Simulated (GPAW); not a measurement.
# A GW chain in GPAW: CaBr2 (1T monolayer), part 2 of 2

How does a plane-wave GW calculation on CaBr2 (1T monolayer) run from the first input to the gap?

GPAW 26.7.0; LDA and many-body steps on it, plane waves. Known limits of the many-body steps: not at the basis limit; no spin-orbit coupling.

So far. Step 3 (Ground state): The gap is indirect, with the least direct gap 0.43 eV higher. Step 4 (Empty states on the mesh, 6×6×1 mesh, 353 bands): On this mesh the gap is 4.741 eV.

### Step 5. Screening and self-energy, 6×6×1 mesh, 159 bands, screening to 48 eV

G0W0 replaces the xc potential by the self-energy, built once from these orbitals. Only a window of levels is corrected, while the sums run over the empty bands that the input names.

This step: G0W0 on LDA, plane waves, PAW.

run.py reads:

```python
import json
import numpy as np
from gpaw.mpi import world
from gpaw.response.g0w0 import G0W0

gw = G0W0('full.gpw',
    filename='gw',
    kpts=[0, 3, 6],
    bands=(10, 14),
    ecut=48,
    nbands=159,
    truncation='2D',
    integrate_gamma='sphere',
    q0_correction=True,
    frequencies={'type': 'nonlinear', 'domega0': 0.15, 'omega2': 15.0},
    eta=0.1,
    nblocksmax=True)
gw.calculate()
res = {mode: {k: v for k, v in r.items() if k != 'sigma_eskwn'}
       for mode, r in gw.all_results.items()}

if world.rank == 0:
    with open('result.json', 'w') as f:
        json.dump(res, f, default=lambda x: x.tolist())
```

Launch:

```sh
> mpirun -n 4 gpaw python run.py
```

Numbers of over 12 decimals in the logs are rounded to 6 here.

What it wrote:

```text
Using integrator: PointIntegrator
NonLinearFrequencyDescriptor(from 0.000 to 86.196 eV, 171 points)
Nonperiodic BCs:  [False False  True]
Using integrator: PointIntegrator
NonLinearFrequencyDescriptor(from 0.000 to 86.196 eV, 171 points)
Nonperiodic BCs:  [False False  True]
Applying analytical 2D correction to W:
    Evaluating Gamma point contribution to W on a 23x23x1 grid
  ___  _ _ _
 |   || | | |
 | | || | | |
 |__ ||_____|
 |___|

BZ k-points: Symmetries present (total): 12

  [... matrices ...]
36 k-points: 6 x 6 x 1 Monkhorst-Pack grid + [1/12,1/12,0.000000]
7 k-points in the irreducible part of the Brillouin zone
       k-points in crystal coordinates                weights
   0:     0.00000000    0.00000000    0.00000000          1/36
   1:     0.16666667    0.00000000    0.00000000          6/36
   2:     0.33333333   -0.16666667    0.00000000          6/36
   3:     0.33333333    0.00000000    0.00000000          6/36
   4:     0.33333333    0.33333333    0.00000000          2/36
   5:     0.50000000    0.33333333    0.00000000         12/36
   6:     0.50000000    0.50000000    0.00000000          3/36

Distributing spins, k-points and bands (1 x 3 x 4) over 1 process
Number of blocks: 4

Quasi particle states:
k-points (IBZ indices): [0, 3, 6]
Band range: (10, 14)
  [... matrices ...]
Computational parameters:
Plane wave cut-off: 48 eV
Number of bands: 159
Coulomb cutoff: 2D
Broadening: 0.1 eV

fxc modes: GW
Kernel: RPA
Using full-frequency real axis integration
Summing all q:

Calculating screened Coulomb potential
2D Coulomb truncation
NonLinearFrequencyDescriptor(from 0.000 to 86.196 eV, 171 points)
Removing empty qpoint cache files...

Calculating chi0 body with:
    Ground state adapter containing:
    Number of spins: 1
    Number of kpoints: 36
    Number of irreducible kpoints: 7
    Number of completely occupied states: 12
    Number of partially occupied states: 12
    Occupied states memory: 5.81396484375 M / cpu

    Linear response parametrization:
    q_c: [1.3877787807814457e-17, 1.3877787807814457e-17, 0.0]
    Number of frequency points: 171
    Planewave cutoff: 48.0
    Number of bands: 159
    Number of planewaves: 179
    Broadening (eta): 0.1
    comm.size: 4
    kncomm.size: 1
    blockcomm.size: 4

    Memory estimate of potentially large arrays:
        chi0_wGG: 20.900768 M / cpu
Integrating chi0 body.

Symmetries of q_c:
    Direct symmetries (Uq -> q): 12
    Indirect symmetries (TUq -> q): 0
In total 12 allowed symmetries.

  [... matrices ...]
7 groups of equivalent kpoints. 80.555556% reduction.

Integral kind: spectral function
Integrating chi0 head and wings.

Symmetries of q_c:
    Direct symmetries (Uq -> q): 12
    Indirect symmetries (TUq -> q): 0
In total 12 allowed symmetries.

  [... matrices ...]
7 groups of equivalent kpoints. 80.555556% reduction.

Integral kind: spectral function wings

Calculating chi0 body with:
    Ground state adapter containing:
    Number of spins: 1
    Number of kpoints: 36
    Number of irreducible kpoints: 7
    Number of completely occupied states: 12
    Number of partially occupied states: 12
[... the further q-points ...]

Results:
f:      Occupation numbers
eps:     KS-eigenvalues [eV]
vxc:     KS vxc [eV]
exx:     Exact exchange [eV]
sigma:   Self-energies [eV]
dsigma:  Self-energy derivatives
Z:       Renormalization factors
qp:      QP-energies [eV]

k-point 0 (0): (0.000, 0.000, 0.000)                GW
band       f     eps     vxc     exx   sigma  dsigma       Z      qp
                                                                   GW
  10   1.000  -4.093 -16.557 -19.948   1.829  -0.223   0.818  -5.371
  11   1.000  -4.093 -16.557 -19.948   1.829  -0.223   0.817  -5.370
  12   0.000   1.134  -9.856  -5.172  -2.721  -0.168   0.856   2.815
  13   0.000   1.537 -14.529  -7.345  -3.561  -0.240   0.807   4.460

k-point 1 (3): (0.333, 0.000, 0.000)                GW
band       f     eps     vxc     exx   sigma  dsigma       Z      qp
                                                                   GW
  10   1.000  -4.557 -15.986 -19.499   1.860  -0.235   0.810  -5.895
  11   1.000  -4.369 -15.906 -19.452   1.863  -0.236   0.809  -5.731
  12   0.000   0.818 -12.800  -6.627  -3.151  -0.211   0.826   3.314
  13   0.000   2.317 -14.742  -7.560  -3.568  -0.255   0.797   5.197

k-point 2 (6): (0.500, 0.500, 0.000)                GW
band       f     eps     vxc     exx   sigma  dsigma       Z      qp
                                                                   GW
  10   1.000  -4.725 -15.873 -19.520   1.916  -0.234   0.810  -6.127
  11   1.000  -4.718 -15.508 -19.218   1.919  -0.239   0.807  -6.164
  12   0.000   0.647 -12.650  -6.617  -3.079  -0.205   0.830   3.097
  13   0.000   2.605 -15.650  -7.841  -3.868  -0.269   0.788   5.710
```

The job ended after 83 s (4 MPI ranks of Arm Neoverse V1, shared host; peak memory 1.6 GiB).

This step gave:

```
G0W0 gap on the points computed              : 8.185 eV
least direct G0W0 gap on the computed points : 8.185 eV
Z at the valence top                         : 0.8174
Z at the conduction bottom                   : 0.8560
starting gap on the mesh                     : 4.741 eV
k of the valence top                         : 0, 0, 0
k of the conduction bottom                   : 0, 0, 0
```

The gap on the mesh goes from 4.74 eV to 8.19 eV, a correction of +3.44 eV.

Limits: finite bands, cutoff and mesh; no spin-orbit coupling. v1 is the top filled band, c1 the lowest empty one. The levels before and after the correction (eV, zero at the valence-band top of each column):

```
           conduction bottom  valence top
Kohn-Sham               4.74         0.00
     G0W0               8.19         0.00
```

```
             level  energy (eV)
Kohn-Sham  Γ v2-v1        0.000
Kohn-Sham     Γ c1        5.227
Kohn-Sham     Γ c2        5.630
     G0W0  Γ v2-v1       -0.001
     G0W0     Γ c1        8.185
     G0W0     Γ c2        9.830
```

### Step 6. Where the time went

Times are wall times on 4 MPI ranks of Arm Neoverse V1, shared host, good to a factor of about two.

```
                     step     time  share  memory (GiB)
               relaxation     42 s   14 %           1.0
             ground state    9.6 s    3 %          0.74
 empty states on the mesh  2.8 min   56 %           6.8
screening and self-energy     83 s   27 %           1.6
```

### Step 7. What came out

- LDA gap: 4.76 eV, indirect
- G0W0 gap on the mesh: 8.19 eV
- GW settings: 6×6×1 mesh, 159 bands, screening to 48 eV, full frequency, Hilbert transform
- known limits: not at the basis limit; no spin-orbit coupling

**Reading.** G0W0 moves the gap on the mesh from 4.74 eV to 8.19 eV (+3.44 eV), with Z of 0.82 and 0.86 at the edges. Only 3 of the mesh's irreducible points were corrected, so a valley elsewhere could overtake. The dearest step here is «empty states on the mesh». Bands and cutoff are finite, so the gap is not at the basis limit. The miss can reach some tenths of an eV and take either sign; the mesh is an error of its own. These stock PAW sets were not made for GW; the filled d or f shell of Br lies in the frozen core, which bears on start and correction. In the G0W0 run levels were corrected at 3 k points alone, so a gap called «on the mesh» is the least over those, and an edge elsewhere would be missed. The many-body steps are scalar-relativistic: spin-orbit coupling is not in them.

[Paths, hosts, dates, memory and timing lines, banners, echoed tables and standing remarks are left out of the program output.]

[Logs are printed without paths, hosts, clocks, repeated set-up lines and the standing remarks that a program may print on its own settings, such as how far it seeks lower states.]

[Runs of the session that timed out or met a known fault of the program may be left out.]

[Hosts, paths, dates, database ids (printed as entryN), source tags and the programs' standing remarks are cut or masked in the printed files.]
